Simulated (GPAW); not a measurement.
# Calculated records

```xyz
5
Lattice="2.772 0.000 0.000 0.000 2.772 0.000 0.000 0.000 23.550" Properties=species:S:1:pos:R:3 subject="H/Pt(100): simulated STM images" method="GPAW, PAW setups; slab in vacuum (and 1 further level or step)" program="GPAW 26.7.0" settings_of_one_run="mode pw, cutoff 500 eV, PBE, k mesh (11, 11), fermi-dirac smearing, smearing width 0.1 eV, nbands 160, dipole on, probe 5.8 Å, height 4 Å, STM (-2, -1, 1.5) V" cost="2 runs, 50 min in all on 1 thread of Arm Neoverse N1, shared host (the runs of this entry)" notes="The images are of Tersoff-Hamann type: an s-wave tip, no tip-sample forces, heights closer than in a microscope. The in-plane lattice was kept as typed, which isn’t the functional’s own and leaves some strain; spin-orbit coupling and temperature are left out." work_function_upper_and_lower_face="5.259 and 5.648 eV" dipole_along_the_normal="0.0165 e Å" corrugation_at_minus_2_v="0.0798 Å" corrugation_at_minus_1_v="0.0751 Å" corrugation_at_1p5_v="0.0760 Å"
Pt    1.386    1.386    8.000
Pt    0.000    0.000    9.960
Pt    1.386    1.386   11.977
Pt    0.000    0.000   14.031
H     0.000    0.000   15.589
```

[Logs are printed without paths, hosts, clocks, repeated set-up lines and the standing remarks that a program may print on its own settings, such as how far it seeks lower states.]

[Hosts, paths, dates, database ids (printed as entryN), source tags and the programs' standing remarks are cut or masked in the printed files.]
